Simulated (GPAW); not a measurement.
BP (honeycomb monolayer), treated twice.

The cell holds 2 atoms: 1 B and 1 P. Its edges and angles: a = 3.216 Å, b = 3.216 Å, c = 11.400 Å, α = 90.0°, β = 90.0°, γ = 120.0°. Vacuum lies along c.

```xyz
2
Lattice="3.2162 0.0000 0.0000 -1.6081 2.7853 0.0000 0.0000 0.0000 11.4000" Properties=species:S:1:pos:R:3
B     0.0000    1.8569    5.7000
P     1.6081    0.9284    5.7000
```

The structure was relaxed with PBE. The runs that relaxed it are not among those shown.

The first (GPAW, one-shot HSE06 on PBE, PAW, 12×12×1 mesh, static) moved the gap on the mesh from 0.90 eV to 1.36 eV.

What gap does the second give (GPAW, G0W0 on PBE, PAW, 12×12×1 mesh, 107 bands, screening to 60 eV, full frequency, Hilbert transform)?

1.73 eV, that is +0.37 eV from the first. The hybrid holds a fixed share of exchange, while G0W0 computes the screening of this system.

These stock PAW sets were not made for GW.

In the G0W0 run levels were corrected at 2 k points alone, so a gap called «on the mesh» is the least over those, and an edge elsewhere would be missed.

Measured cost of this study's runs, whether or not they are used above (GPAW, BP, 2 atoms, k-mesh 12×12×1, cutoff 600 eV), all on 8 MPI ranks of AMD EPYC 7R43 (Zen 3), shared host:

| run | level | bands | screening cutoff | frequencies | wall time |
| --- | --- | --- | --- | --- | --- |
| SCF | PBE | – | – | – | 8.7 s |
| states at fixed density | PBE | 241 | – | – | 82 s |
| G0W0 | PBE | 107 | 60 eV | full frequency | 2.4 min |
| hybrid levels | HSE06 on PBE | – | – | – | 5.3 s |

Each time is that of one step. Some steps read the files of earlier runs, which need not all be listed here.

[Paths, hosts, dates, memory and timing lines, banners, echoed tables and standing remarks are left out of the program output.]

[Logs are printed without paths, hosts, clocks, repeated set-up lines and the standing remarks that a program may print on its own settings, such as how far it seeks lower states.]

[Runs of the session that timed out or met a known fault of the program may be left out.]

[Hosts, paths, dates, database ids (printed as entryN), source tags and the programs' standing remarks are cut or masked in the printed files.]
